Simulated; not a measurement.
## The MXene Hf3N2: bands and core levels

Wanted: the XPS lines and the band structure of the MXene Hf3N2.

Main program and level: unnamed code; DFT, PBE, plane-wave PAW, default files, scalar-relativistic, in the first sound run; inputs show where later runs differ.

Most raw output is cut from this account.

### 1. Set-up

The cell holds 5 atoms: 3 Hf and 2 N. Cell: a = 3.250 Å, b = 3.250 Å, c = 19.800 Å, α = 90.0°, β = 90.0°, γ = 120.0°. It derives from Hf3N2. How the cell was made: MXene sheet; termination: bare; lattice typed at the start. Regions: L1, 1 atom (1 Hf); L2, 1 atom (1 N); L3, 1 atom (1 Hf); in, 1 atom (1 N); rest, 1 atom (1 Hf). Vacuum lies along c.

### 2. Relaxation

Levels and vacuum steps follow bond lengths, so the atoms are relaxed first.

Input file input.yaml:

```yaml
crystal:
  lattice:
    - [3.25, 0.0, 0.0]
    - [-1.625, 2.8145825623, 0.0]
    - [0.0, 0.0, 19.8]
  atoms:
    - { symbol: Hf, position: [0.333333333, 0.666666667, 0.621212121] }
    - { symbol: "N", position: [0.0, 0.0, 0.560606061] }
    - { symbol: Hf, position: [0.666666667, 0.333333333, 0.5] }
    - { symbol: "N", position: [0.333333333, 0.666666667, 0.439393939] }
    - { symbol: Hf, position: [0.0, 0.0, 0.378787879] }
kpoints:
  mp_grid: { grid: [12, 12, 1] }
scf:
  occupations: { method: fermi_dirac, width: 0.05 }
  n_extra_bands: 8
hamiltonian:
  xc: pbe
  pseudopotentials: { kind: paw }
output:
  forces: true
  write_potential: true
  volumetric_format: []
relax:
  f_tol: 0.03
  max_steps: 45
  cell: { fix: [c, alpha, beta] }
```

Command:

```sh
dft run input.yaml --threads 8 --pin off --max-ram 12288MiB --backend cpu --events-out ev --progress --plain --runs-dir out
```

Wall time 27 s (8 threads of Arm Neoverse N1, shared host); peak memory 0.8 GiB; 3.2 min of CPU time.

Step by step:

```csv
step,energy less that of the first step (eV),largest force component (eV/Å),pressure (GPa),volume (Å³)
1,0.0000,0.9813,2.43,181.12
2,-0.3375,0.5819,-0.97,176.76
3,-0.3950,0.6429,-0.06,171.09
4,-0.4166,0.3818,0.24,170.58
5,-0.4255,0.1473,-0.41,171.32
6,-0.4276,0.0262,0.08,171.42
7*,-0.4216,0.0274,0.03,171.42
8,-0.4221,0.0011,0.00,171.17
9*,-0.4219,0.0011,0.00,171.17
```

Relaxation steps marked * repeat the geometry before them on a plane-wave basis chosen anew for their cell, so energy and pressure can jump there.

Forces are held to the 12 operations that the run works with; a distortion that breaks them can't arise in this run.

| cell as run | before | after | change |
| --- | --- | --- | --- |
| a (Å) | 3.250 | 3.160 | -2.8 % |
| b (Å) | 3.250 | 3.160 | -2.8 % |

The atoms that moved most (Å, along periodic axes as changes of fractional coordinates times the final cell, across vacuum about the mean position):

| atom | dx | dy | dz | length |
| --- | --- | --- | --- | --- |
| Hf5 | 0.000 | 0.000 | -0.262 | 0.262 |
| Hf1 | 0.000 | 0.000 | 0.262 | 0.262 |
| N4 | 0.000 | 0.000 | -0.100 | 0.100 |
| N2 | 0.000 | 0.000 | 0.100 | 0.100 |

The relaxed structure:

```cif
data_structure
_symmetry_space_group_name_H-M 'P 1'
_symmetry_Int_Tables_number 1
_cell_length_a 3.1595
_cell_length_b 3.1595
_cell_length_c 19.8000
_cell_angle_alpha 90.000
_cell_angle_beta 90.000
_cell_angle_gamma 120.000
_cell_volume 171.17
loop_
_atom_site_label
_atom_site_type_symbol
_atom_site_fract_x
_atom_site_fract_y
_atom_site_fract_z
_atom_site_occupancy
Hf1 Hf 0.33333 0.66667 0.63447 1
N2 N 0.00000 0.00000 0.56565 1
Hf3 Hf 0.66667 0.33333 0.50000 1
N4 N 0.33333 0.66667 0.43435 1
Hf5 Hf 0.00000 0.00000 0.36553 1
```

This step gave:

```yaml
free_energy: -47936.4886 eV
energy_at_zero_smearing: -47936.4637 eV
smearing_term_ts: 0.04988 eV
fermi_energy: 6.412 eV
symmetry_operations: 12
pressure: -0.002477 GPa
work_function_upper_face: 4.447 eV
work_function_lower_face: 4.447 eV
```

The relaxation ends with a largest force component of 0.0011 eV/Å.

### 3. Layer-resolved bands, DOS and potential

The main run: bands along the zone's path, each state's share in the top and middle regions, the DOS and the planar potential.

Input file input.yaml:

```yaml
crystal:
  lattice:
    - [3.15951903, 0.0, 0.0]
    - [-1.579759515, 2.7362237437, 0.0]
    - [0.0, 0.0, 19.8]
  atoms:
    - { symbol: Hf, position: [0.3333333333, 0.6666666667, 0.6344666551] }
    - { symbol: "N", position: [0.0, 0.0, 0.5656472633] }
    - { symbol: Hf, position: [0.6666666667, 0.3333333333, 0.5] }
    - { symbol: "N", position: [0.3333333333, 0.6666666667, 0.4343527367] }
    - { symbol: Hf, position: [0.0, 0.0, 0.3655333449] }
kpoints:
  mp_grid: { grid: [12, 12, 1] }
scf:
  occupations: { method: fermi_dirac, width: 0.05 }
  n_extra_bands: 8
hamiltonian:
  xc: pbe
  pseudopotentials: { kind: paw }
output:
  forces: true
  write_potential: true
  volumetric_format: []
  efg: { contact_densities: true }
  dos:
    projected: true
    de: 0.05
    e_range: [-30, 12]
    method: { smearing: { sigma: 0.15, scheme: gaussian } }
  eigenstates:
    kpoints:
      - [0.33333333, 0.33333333, 0.0]
      - [0.31666667, 0.31666667, 0.0]
      - [0.3, 0.3, 0.0]
      - [0.28333333, 0.28333333, 0.0]
      - [0.26666667, 0.26666667, 0.0]
      - [0.25, 0.25, 0.0]
      # [... 40 more points ...]
      - [0.36666667, 0.26666667, 0.0]
      - [0.35, 0.3, 0.0]
    e_range: [-8.0, 4.0]
    unfold:
      supercell_matrix: [[1, 0, 0], [0, 1, 0], [0, 0, 1]]
      layers:
        axis: 3
        edges: [0.163513, 0.417147, 0.448386, 0.551614, 0.582852, 0.836486]
```

The job ended after 9 s (8 threads; peak memory 0.86 GiB; 60 s of CPU time).

Numbers from this step:

- energy at zero smearing: -47936.4636 eV
- zero of energy: Fermi level
- share of occupied states in no projected shell: 0.0037 of the occupied states in the window
- DOS at the Fermi level: 5.885 states/eV/cell

A(k,E), total over k along the path and E. Zero: Fermi level.

Ten even steps from '_' (0.05 eV⁻¹) to '@' (4.61 eV⁻¹), each cell a mean:
```
@@==------....--++::--##@@##====----::::==--::::::======**@@
..====..::::____++##--======::--++++++++------------------..
____..------++==::--##::..::**++------..____________________
________..::::--::::==**##**++====::__________....__________
++==::........__==++--======----==--..____::**########****++
@@@@##**==--==**==--++======++::__..::==****::....::--==**@@
..--****++++--::....__________::--::::**++--------::::..--..
______::++==--..__..::------::....++++..______________::____
__________--==++**++::..__..::====::________________....____
______________....::--::..::----------..__________....______
______________________..::..__________::--..____..::________
__________________________________________::----::__________
____________________..::--::..______________________________
________________..--==++==++==------::::::::::::..__________
________..::--++==::--______::::::::::..........--::________
::::========****++**==..__..--**==--====----------++++----::
@@%%######++::..--====**##**====**==--==****========##%%%%@@
..--++++====::--..__..--==--::____----==----++****++====--..
##**====--==++==----::..____::------==--------::::------++##
==::....::======..________________..::..________________::==
__::----::____..--..____________----::--..____________--::__
__________________::--..__..::--________::--......----______
```
Columns: k along the path (Å⁻¹) from 0 to 3.14; rows upwards: E (eV) from -7.7 to 2.34.

A(k,E), top over k along the path and E. Zero: Fermi level.

Values in eV⁻¹, 12 rows by 16 columns, each cell a mean:
```
0.56 0.46 0.50 0.19 0.67 0.64 1.16 0.85 0.66 0.55 0.67 0.60 0.46 0.62 0.61 0.60
0.09 0.24 0.39 0.72 0.54 0.76 0.44 0.73 0.80 0.59 0.22 0.12 0.19 0.14 0.10 0.09
1.24 0.80 0.50 0.39 0.63 0.70 0.78 0.68 0.56 0.47 0.29 0.79 1.02 1.03 1.08 1.27
0.77 1.07 0.94 0.63 0.46 0.29 0.28 0.26 0.37 0.49 1.08 0.67 0.42 0.44 0.53 0.73
0.04 0.09 0.43 0.73 0.74 0.53 0.43 0.46 0.61 0.53 0.13 0.05 0.04 0.05 0.28 0.05
0.02 0.02 0.03 0.08 0.12 0.31 0.41 0.38 0.25 0.29 0.29 0.15 0.07 0.26 0.05 0.02
0.01 0.02 0.02 0.02 0.03 0.05 0.12 0.08 0.04 0.03 0.05 0.18 0.26 0.07 0.02 0.01
0.02 0.03 0.04 0.12 0.19 0.28 0.28 0.30 0.20 0.17 0.15 0.15 0.16 0.08 0.03 0.02
0.44 0.39 0.40 0.40 0.38 0.34 0.16 0.24 0.43 0.34 0.35 0.32 0.30 0.37 0.35 0.42
0.28 0.39 0.35 0.22 0.17 0.22 0.39 0.30 0.14 0.24 0.27 0.34 0.44 0.43 0.45 0.30
0.25 0.15 0.23 0.34 0.25 0.10 0.04 0.06 0.17 0.27 0.19 0.12 0.06 0.06 0.09 0.23
0.04 0.09 0.05 0.03 0.17 0.21 0.08 0.15 0.23 0.12 0.14 0.11 0.05 0.09 0.12 0.04
```
Columns: k along the path (Å⁻¹) from 0 to 3.14; rows upwards: E (eV) from -7.7 to 2.34.

A(k,E), middle over k along the path and E. Zero: Fermi level.

Values in eV⁻¹, 12 rows by 16 columns, each cell a mean:
```
0.94 0.42 0.27 0.13 0.56 0.34 0.51 0.37 0.38 0.53 0.28 0.26 0.23 0.34 0.50 0.98
0.06 0.22 0.26 0.32 0.22 0.62 0.53 0.72 0.62 0.25 0.10 0.07 0.09 0.06 0.05 0.05
0.14 0.10 0.07 0.10 0.33 0.50 0.85 0.58 0.18 0.09 0.05 0.04 0.03 0.03 0.05 0.12
0.09 0.27 0.30 0.27 0.23 0.21 0.13 0.17 0.29 0.17 0.16 0.13 0.13 0.11 0.10 0.11
0.01 0.03 0.18 0.31 0.34 0.20 0.11 0.14 0.27 0.20 0.04 0.02 0.02 0.03 0.18 0.02
0.01 0.01 0.02 0.04 0.06 0.14 0.17 0.17 0.12 0.25 0.35 0.18 0.07 0.26 0.04 0.01
0.01 0.01 0.02 0.02 0.03 0.05 0.11 0.07 0.04 0.03 0.05 0.23 0.33 0.08 0.02 0.01
0.03 0.04 0.06 0.16 0.27 0.31 0.28 0.32 0.27 0.27 0.25 0.24 0.24 0.13 0.04 0.03
0.77 0.67 0.66 0.71 0.62 0.62 0.46 0.55 0.71 0.58 0.55 0.52 0.49 0.62 0.61 0.74
0.63 0.85 0.75 0.42 0.33 0.42 0.65 0.53 0.27 0.41 0.58 0.72 0.86 0.88 0.96 0.67
0.70 0.44 0.59 0.78 0.51 0.17 0.05 0.09 0.32 0.58 0.37 0.23 0.10 0.12 0.24 0.66
0.07 0.20 0.12 0.06 0.33 0.37 0.13 0.26 0.43 0.24 0.33 0.31 0.14 0.27 0.32 0.09
```
Columns: k along the path (Å⁻¹) from 0 to 3.14; rows upwards: E (eV) from -7.7 to 2.34.

Peaks of A(k,E) at the labelled points: for each region the eleven nearest the zero at most, each over 6 % of that point's highest, less those above the energy where the solved bands run out; weight and spread sum the levels within three half widths or 0.3 eV, so near peaks share levels. Peaks of the spectral function, the first 40 of 67 rows:

```csv
point,weight on,E (eV),A (1/eV),weight near the peak,rms spread of levels (eV)
K,total,-6.68,3.425,1,0
K,total,-6.16,6.518,2,0
K,total,-5.14,9.353,3,0.017
K,total,-0.22,4.682,2,0.077
K,total,-0.1,5.198,4,0.161
K,total,0.12,7.135,3,0.107
K,total,2.16,9.182,3,0.021
K,top,-6.68,0.468,0.139,0
K,top,-6.16,0.557,0.165,0
K,top,-5.14,1.803,0.58,0.016
K,top,-0.1,2.457,1.845,0.16
K,top,0.12,3.237,1.392,0.108
K,top,2.16,1.894,0.613,0.022
K,middle,-6.68,0.78,0.218,0
K,middle,-6.16,2.26,0.699,0
K,middle,-5.12,3.169,1.007,0.012
K,middle,0.12,0.402,0.122,0.036
K,middle,2.14,3.654,1.202,0.021
Γ,total,-5.66,3.514,1,0
Γ,total,-5.24,6.526,2,0
Γ,total,-3.6,6.392,2,0
Γ,total,-2.26,3.263,1,0
Γ,total,-1.14,3.278,1,0
Γ,total,-0.14,3.429,1,0
Γ,total,0.62,8.531,3,0.039
Γ,total,2.08,7.603,3,0.08
Γ,top,-5.66,1.026,0.314,0
Γ,top,-5.24,0.634,0.181,0
Γ,top,-3.6,1.017,0.316,0
Γ,top,-2.26,1.251,0.387,0
Γ,top,-1.14,1.355,0.417,0
Γ,top,-0.14,1.198,0.354,0
Γ,top,0.62,2.172,0.78,0.041
Γ,top,2.08,3.103,1.112,0.068
Γ,middle,-5.66,0.956,0.262,0
Γ,middle,-5.24,2.409,0.746,0
Γ,middle,-3.6,0.992,0.308,0
Γ,middle,-2.26,0.487,0.148,0
Γ,middle,-1.14,0.275,0.079,0
Γ,middle,-0.14,0.591,0.163,0
```

The DOS has structure finer than the step of the table below, so its rows give means over 1 eV, whole bins alone (the curve runs from -18.5 to 2.08 eV). Peaks (eV: height): total -12.2: 124; Hf 4f -12.2: 124; Hf 5d -4.9: 1.78, -0.5: 3.26, 0.1: 5.07, 1.6: 3.21; N 2p -6.9: 1.49, -6.1: 3.54, -4.9: 4.04, 1.7: 0.706; Hf 6s -6.1: 0.607, -1.8: 0.548, -1.4: 0.666, -0.6: 0.692.

* holds the states left over by the projection beside any projected weight of its own. DOS against E, zero at the Fermi level; means over each step; values in states/eV/cell:

```csv
E (eV),total,Hf 4f,Hf 5d,N 2p,Hf 6s,Hf 6p*,N 2s
-18,0,0,0,0,0,0,0
-17,0.0908,3.9e-4,0.00124,3.2e-4,0.0374,0.00207,0.0493
-16,1.84,0.0250,0.368,0.00438,0.230,0.0531,1.16
-15,2.06,0.0632,0.355,0.00247,0.109,0.0763,1.45
-14,0,0,0,0,0,0,0
-13,2.14,2.13,0.00149,0.00557,0.00103,2.1e-4,0.00132
-12,39.9,39.7,0.0329,0.0549,0.0181,0.00466,0.0510
-11,0,0,0,0,0,0,0
-10,0,0,0,0,0,0,0
-9,0,0,0,0,0,0,0
-8,0.406,0.00167,0.139,0.201,0.0570,0.00483,0.00265
-7,1.58,0.00961,0.469,0.855,0.196,0.0245,0.0227
-6,3.41,0.0137,0.876,2.10,0.303,0.0922,0.0245
-5,5.08,0.0231,1.48,3.35,0.0758,0.124,0.0332
-4,1.51,0.0119,0.360,1.09,0.0142,0.0322,0.00819
-3,0.214,3.0e-4,0.191,0.0168,0.00423,0.00177,2.9e-4
-2,1.47,0.00195,1.00,0.0946,0.310,0.0332,0.0279
-1,2.24,0.00286,1.39,0.212,0.532,0.0826,0.0192
0,4.08,0.00370,3.25,0.260,0.309,0.217,0.0375
1,1.78,0.00216,1.42,0.212,0.0790,0.0542,0.0172
```

Sums over each group's atoms; a table of it gives point samples, which can step over narrow peaks. Table of DOS of the group by E, zero at the Fermi level; 7 of 13 lines; values in states/eV:

```csv
E (eV),layer 1: Hf 4f,other layers: Hf 4f,layer 3: Hf 4f,layer 2: N 2p,inner group: N 2p,layer 1: Hf 5d,other layers: Hf 5d
-17,0,0,0,1.3e-5,1.3e-5,2.1e-5,2.1e-5
-16,0.00439,0.00439,0.00555,0.00238,0.00238,0.0462,0.0462
-15,0.0104,0.0104,0.0422,6.6e-4,6.6e-4,0.0900,0.0900
-14,0,0,0,0,0,0,0
-13,0,0,8.0e-4,0,0,0,0
-12,12.4,12.4,3.32,0.0115,0.0115,0.00807,0.00807
-11,0,0,0,0,0,0,0
-10,0,0,0,0,0,0,0
-9,0,0,0,0,0,0,0
-8,3.1e-4,3.1e-4,6.7e-5,0.0436,0.0436,0.0108,0.0108
-7,0.00350,0.00350,0.00509,0.536,0.536,0.135,0.135
-6,0.00340,0.00340,0.00878,1.27,1.27,0.180,0.180
-5,0.00644,0.00644,0.0143,1.89,1.89,0.489,0.489
-4,0.00224,0.00224,0.00925,0.592,0.592,0.135,0.135
-3,0,0,0,3.7e-4,3.7e-4,0.0345,0.0345
-2,4.7e-4,4.7e-4,6.8e-4,0.0382,0.0382,0.251,0.251
-1,5.0e-4,5.0e-4,4.8e-4,0.0592,0.0592,0.318,0.318
0,0.00116,0.00116,0.00234,0.138,0.138,2.07,2.07
1,4.2e-4,4.2e-4,8.7e-4,0.0860,0.0860,0.373,0.373
```

This run's widths, added to any smearing of the DOS itself: Gaussian 0.3 eV, Lorentzian 0.05 eV plus 0.03 an eV of depth. Table of intensity by binding energy, zero at the Fermi level; values in % of the maximum within 13 eV:

| binding energy (eV) | 21.2 eV | 100 eV | 1486.7 eV | 2150 eV | 9251.7 eV |
| --- | --- | --- | --- | --- | --- |
| -1 | 0.612 | 0.0633 | 0.0437 | 0.0489 | 0.130 |
| 0 | 43.6 | 1.39 | 0.743 | 1.20 | 7.64 |
| 1 | 22.7 | 0.875 | 0.425 | 0.675 | 5.39 |
| 2 | 20.5 | 0.810 | 0.408 | 0.637 | 4.64 |
| 3 | 5.39 | 0.297 | 0.141 | 0.185 | 0.770 |
| 4 | 32.2 | 2.22 | 0.269 | 0.360 | 1.61 |
| 5 | 98.8 | 6.32 | 0.725 | 1.07 | 5.77 |
| 6 | 62.5 | 4.15 | 0.550 | 0.780 | 4.86 |
| 7 | 30.5 | 2.14 | 0.458 | 0.593 | 3.04 |
| 8 | 6.89 | 0.761 | 0.399 | 0.433 | 1.05 |
| 9 | 1.01 | 0.660 | 0.593 | 0.598 | 0.687 |
| 10 | 0.500 | 1.27 | 1.22 | 1.23 | 1.28 |
| 11 | 0.310 | 4.04 | 3.99 | 4.00 | 4.04 |
| 12 | - | 64.5 | 64.1 | 64.1 | 64.1 |
| 13 | - | 13.1 | 13.1 | 13.1 | 13.2 |
| 14 | - | 2.43 | 2.17 | 2.19 | 2.47 |
| 15 | - | 4.07 | 1.34 | 1.50 | 4.21 |
| 16 | - | 3.18 | 0.861 | 1.01 | 3.90 |
| 17 | - | 0.675 | 0.336 | 0.357 | 0.829 |
| 18 | - | 0.303 | 0.207 | 0.213 | 0.332 |

Maxima picked by a test of local sharpness, so broad peaks and shoulders can be missing; peaks within 0.45 eV of a curve's cut are left out. Valence peaks, by row:

```
photon energy (eV)  binding energy (eV)  height (% of the maximum within 13 eV)  main shell  its share (%)
              21.2                 6.95                                   31.05        N 2p          65.38
              21.2                 6.05                                      63        N 2p          70.52
              21.2                  5.1                                     100        N 2p          68.53
              21.2                 1.65                                   28.57       Hf 5d          87.64
              21.2                 0.45                                   68.42       Hf 5d          87.29
               100                 15.4                                   5.963        N 2s          81.94
               100                12.25                                     100       Hf 4f          99.66
               100                 5.05                                   6.372        N 2p          83.49
              1487                12.25                                     100       Hf 4f          99.96
              2150                12.25                                     100       Hf 4f          99.94
              9252                15.45                                   6.563        N 2s          45.75
              9252                12.25                                     100       Hf 4f           99.6
              9252                  5.1                                   5.848       Hf 5d          86.98
              9252                  1.6                                   6.478       Hf 5d          61.86
              9252                  0.5                                   12.18       Hf 5d          78.58
```

From the Fermi level. Table of planar mean, electrostatic potential by z:

z (Å), planar mean, electrostatic potential (eV) and a bar from the least value:
```
      0.0        4.4 ##############################
      0.5        4.4 ##############################
      1.0        4.4 ##############################
      1.5        4.4 ##############################
      2.0        4.4 ##############################
      2.5        4.4 ##############################
      3.0        4.4 ##############################
      3.5        4.4 ##############################
      4.0        4.4 ##############################
      4.5        4.3 ##############################
      5.0        4.0 #############################
      5.5        3.1 ############################
      6.0        0.5 ########################
      6.5       -6.2 #############
      7.0      -13.4 ##
      7.5      -13.4 ##
      8.0       -8.0 ###########
      8.5       -9.2 #########
      9.0       -8.7 ##########
      9.5      -12.8 ###
     10.0      -14.8 
     10.5      -10.4 #######
     11.0       -9.2 #########
     11.5       -8.1 ##########
     12.0      -10.1 #######
     12.5      -14.2 #
     13.0      -11.4 #####
     13.5       -2.7 ###################
     14.0        1.8 ##########################
     14.5        3.6 #############################
     15.0        4.2 ##############################
     15.5        4.4 ##############################
     16.0        4.4 ##############################
     16.5        4.4 ##############################
     17.0        4.4 ##############################
     17.5        4.4 ##############################
     18.0        4.4 ##############################
     18.5        4.4 ##############################
     19.0        4.4 ##############################
     19.5        4.4 ##############################
```

(Part 1 of 3 ends here.)

[Logs are printed without paths, hosts, clocks, repeated set-up lines and the standing remarks that a program may print on its own settings, such as how far it seeks lower states.]

[Hosts, paths, dates, database ids (printed as entryN), source tags and the programs' standing remarks are cut or masked in the printed files.]

[Maps of the electrostatic potential energy from the program leave out the sawtooth potential of an applied field or a dipole correction, so their vacuum need not be flat; work functions include it.]
